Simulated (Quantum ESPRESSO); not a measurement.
# The (110) face of zinc-blende GaP (18-atom slab): surface electronic structure

Aim: the bands that angle-resolved photoemission would see on the (110) face of zinc-blende GaP (18-atom slab), and the vacuum level.

Method: DFT, PBEsol, plane waves, ultrasoft GBRV pseudopotentials, scalar-relativistic, in Quantum ESPRESSO 7.5.

## 1. Set-up

The cell holds 18 atoms: 9 P and 9 Ga. Cell: a = 3.854 Å, b = 5.451 Å, c = 29.718 Å, α = 90.0°, β = 90.0°, γ = 90.0°. It derives from GaP. How the cell was made: stoichiometric; both faces alike; atomic planes: 9. Regions: L1, 2 atoms (1 Ga and 1 P); L2, 2 atoms (1 P and 1 Ga); L3, 2 atoms (1 P and 1 Ga); mid, 2 atoms (1 Ga and 1 P); rest, 10 atoms (5 Ga and 5 P). Vacuum lies along c.

## 2. Relaxation

The cut or typed positions aren't at rest, and spectra shift with geometry, so the relaxation comes first. 6 atoms are held to stand for the bulk.

Contents of relax.in:

```
&control
  calculation = 'relax'
  prefix = 'pes'
  outdir = './tmp'
  pseudo_dir = './pp'
  tprnfor = .true.
  nstep = 45
  forc_conv_thr = 0.00117
/
&system
  ibrav = 0
  nat = 18
  ntyp = 2
  ecutwfc = 40.0
  ecutrho = 200.0
  occupations = 'smearing'
  nbnd = 122
  smearing = 'fd'
  degauss = 0.00147
/
&electrons
  conv_thr = 1.1e-07
  mixing_beta = 0.3
  electron_maxstep = 120
  mixing_mode = 'local-TF'
/
&ions
/
ATOMIC_SPECIES
P 30.9738 p_pbesol_v1.5.uspp.F.UPF
Ga 69.7230 ga_pbesol_v1.4.uspp.F.UPF
CELL_PARAMETERS angstrom
 3.854439064 0.000000000 0.000000000
 0.000000000 5.451000000 0.000000000
 0.000000000 0.000000000 29.717756257
ATOMIC_POSITIONS crystal
P 0.500000000 0.250000000 0.764450588
Ga 0.000000000 0.000000000 0.750990622
Ga 0.500000000 0.500000000 0.694552326
P 0.000000000 0.750000000 0.694552326
Ga 0.000000000 0.000000000 0.629701551
P 0.500000000 0.250000000 0.629701551
Ga 0.500000000 0.500000000 0.564850775 0 0 0
P 0.000000000 0.750000000 0.564850775 0 0 0
Ga 0.000000000 0.000000000 0.500000000 0 0 0
P 0.500000000 0.250000000 0.500000000 0 0 0
Ga 0.500000000 0.500000000 0.435149225 0 0 0
P 0.000000000 0.750000000 0.435149225 0 0 0
Ga 0.000000000 0.000000000 0.370298449
P 0.500000000 0.250000000 0.370298449
Ga 0.500000000 0.500000000 0.305447674
P 0.000000000 0.750000000 0.305447674
Ga 0.000000000 0.000000000 0.249009378
P 0.500000000 0.250000000 0.235549412
K_POINTS automatic
6 4 1 0 0 0
```

Command:

```console
> OMP_NUM_THREADS=1 mpirun -n 4 pw.x -nk 2 -in relax.in > relax.out
```

What it wrote:

```text
Program PWSCF v.7.5 starts

     This program is part of the open-source Quantum ESPRESSO suite
     for quantum simulation of materials; please cite
         "P. Giannozzi et al., J. Phys.:Condens. Matter 21 395502 (2009);
         "P. Giannozzi et al., J. Phys.:Condens. Matter 29 465901 (2017);
         "P. Giannozzi et al., J. Chem. Phys. 152 154105 (2020);
          URL
     in publications or presentations arising from this work. More details at

     Parallel version (MPI & OpenMP), running on       4 processor cores
     Number of MPI processes:                 4
     Threads/MPI process:                     1

     MPI processes distributed on     1 nodes
     596902 MiB available memory on the printing compute node when the environment starts

     Current dimensions of program PWSCF are:
     Max number of different atomic species (ntypx) = 10
     Max number of k-points (npk) =  40000
     Max angular momentum in pseudopotentials (lmaxx) =  4
     Message from routine setup:
     using ibrav=0 with symmetry is DISCOURAGED, use correct ibrav instead

     K-points division:     npool     =       2
     R & G space division:  proc/nbgrp/npool/nimage =       2
     Subspace diagonalization in iterative solution of the eigenvalue problem:
     a serial algorithm will be used

     Parallelization info
     --------------------
     sticks:   dense  smooth     PW     G-vecs:    dense   smooth      PW
     Min         603     476    138               100731    71996   11426
     Max         604     477    139               100740    72007   11441
     Sum        1207     953    277               201471   144003   22867

     Using Slab Decomposition

     bravais-lattice index     =            0
     lattice parameter (alat)  =       7.2838  a.u.
     unit-cell volume          =    4213.5678 (a.u.)^3
     number of atoms/cell      =           18
     number of atomic types    =            2
     number of electrons       =       216.00
     number of Kohn-Sham states=          122
     kinetic-energy cutoff     =      40.0000  Ry
     charge density cutoff     =     200.0000  Ry
     scf convergence threshold =      1.1E-07
     mixing beta               =       0.3000
     number of iterations used =            8  local-TF  mixing
     energy convergence thresh.=      1.0E-04
     force convergence thresh. =      1.2E-03
     Exchange-correlation= SLA  PW   PSX  PSC
                           (   1   4  10   8   0   0   0)
     nstep                     =           45

     celldm(1)=   7.283834  celldm(2)=   0.000000  celldm(3)=   0.000000
     celldm(4)=   0.000000  celldm(5)=   0.000000  celldm(6)=   0.000000

     crystal axes: (cart. coord. in units of alat)
               a(1) = (   1.000000   0.000000   0.000000 )
[...]
the Fermi energy is     2.7836 ev

!    total energy              =   -3874.58048232 Ry
[...]
smearing contrib. (-TS)   =      -0.00000000 Ry
     internal energy E=F+TS    =   -3874.58048232 Ry

     The total energy is F=E-TS. E is the sum of the following terms:
     one-electron contribution =  -16820.53008969 Ry
     hartree contribution      =    8441.68912106 Ry
     xc contribution           =    -484.79770387 Ry
     ewald contribution        =    4989.05819018 Ry

     convergence has been achieved in  12 iterations

[...]
Forces acting on atoms (cartesian axes, Ry/au):

[...]
atom   17 type  2   force =     0.00000000   -0.01148395    0.03049191
     atom   18 type  1   force =     0.00000000    0.01545116   -0.01181610

     Total force =     0.060613     Total SCF correction =     0.001048
     Energy error            =      6.3E-03 Ry
     Gradient error          =      3.0E-02 Ry/Bohr

     number of scf cycles    =   5
     number of bfgs steps    =   4

     energy             old  =   -3874.5742213609 Ry
     energy             new  =   -3874.5804823167 Ry

     CASE: energy            _new < energy            _old

     new trust radius        =       0.1190718177 bohr
     new conv_thr            =       0.0000000287 Ry

ATOMIC_POSITIONS (crystal)
[...]
Ga               0.5000000000        0.5000000000        0.4351492250    0   0   0
P                0.0000000000        0.7500000000        0.4351492250    0   0   0
[...]
Ga              -0.0000000000        0.0468019438        0.2524287955
P                0.5000000000        0.2550263789        0.2339485528

     XML data file
     NEW-OLD atomic charge density approx. for the potential

     Check: negative core charge=   -0.000001

[...]
per-process dynamical memory:   255.9 Mb

     Self-consistent Calculation

[...]
total energy              =   -3874.58619007 Ry
     estimated scf accuracy    <       0.00000008 Ry

     iteration # 12     ecut=    40.00 Ry     beta= 0.30
     Davidson diagonalization with overlap
     ethr =  3.48E-11,  avg # of iterations =  3.9

     negative rho (up, down):  7.190E-04 0.000E+00

     total cpu time spent up to now is     1028.8 secs

     total energy              =   -3874.58619012 Ry
     estimated scf accuracy    <       0.00000003 Ry

     iteration # 13     ecut=    40.00 Ry     beta= 0.30
     Davidson diagonalization with overlap
     ethr =  1.60E-11,  avg # of iterations =  3.3

     negative rho (up, down):  7.025E-04 0.000E+00

     total cpu time spent up to now is     1040.1 secs

     End of self-consistent calculation

[...]
k = 0.0000-0.3536 0.0000 ( 18008 PWs)   bands (ev):

[...]
k = 0.1667-0.3536 0.0000 ( 18008 PWs)   bands (ev):

[...]
6.5699   6.6452

          k = 0.3333 0.0000 0.0000 ( 18004 PWs)   bands (ev):

[...]
6.0244   6.1146

          k = 0.3333 0.1768 0.0000 ( 17982 PWs)   bands (ev):

[...]
-91.5931 -91.5930 -91.5925 -91.5925 -91.5913 -91.5913 -91.5910 -91.5907
   -91.5907 -91.5902 -91.5895 -91.5883 -91.5883 -91.5087 -91.5087 -91.5013
   -91.5013 -91.4904 -91.4904 -12.4085 -12.408
```

Elapsed: 26 min, on 4 MPI ranks of AMD EPYC 9R14 (Zen 4), shared host.

The run was cut off at its time limit.

(Part 1 of 4 ends here.)

[Logs are printed without paths, hosts, clocks, repeated set-up lines and the standing remarks that a program may print on its own settings, such as how far it seeks lower states.]

[Hosts, paths, dates, database ids (printed as entryN), source tags and the programs' standing remarks are cut or masked in the printed files.]

[Maps of the electrostatic potential energy from the unnamed code leave out the sawtooth potential of an applied field or a dipole correction, so their vacuum need not be flat; work functions include it.]
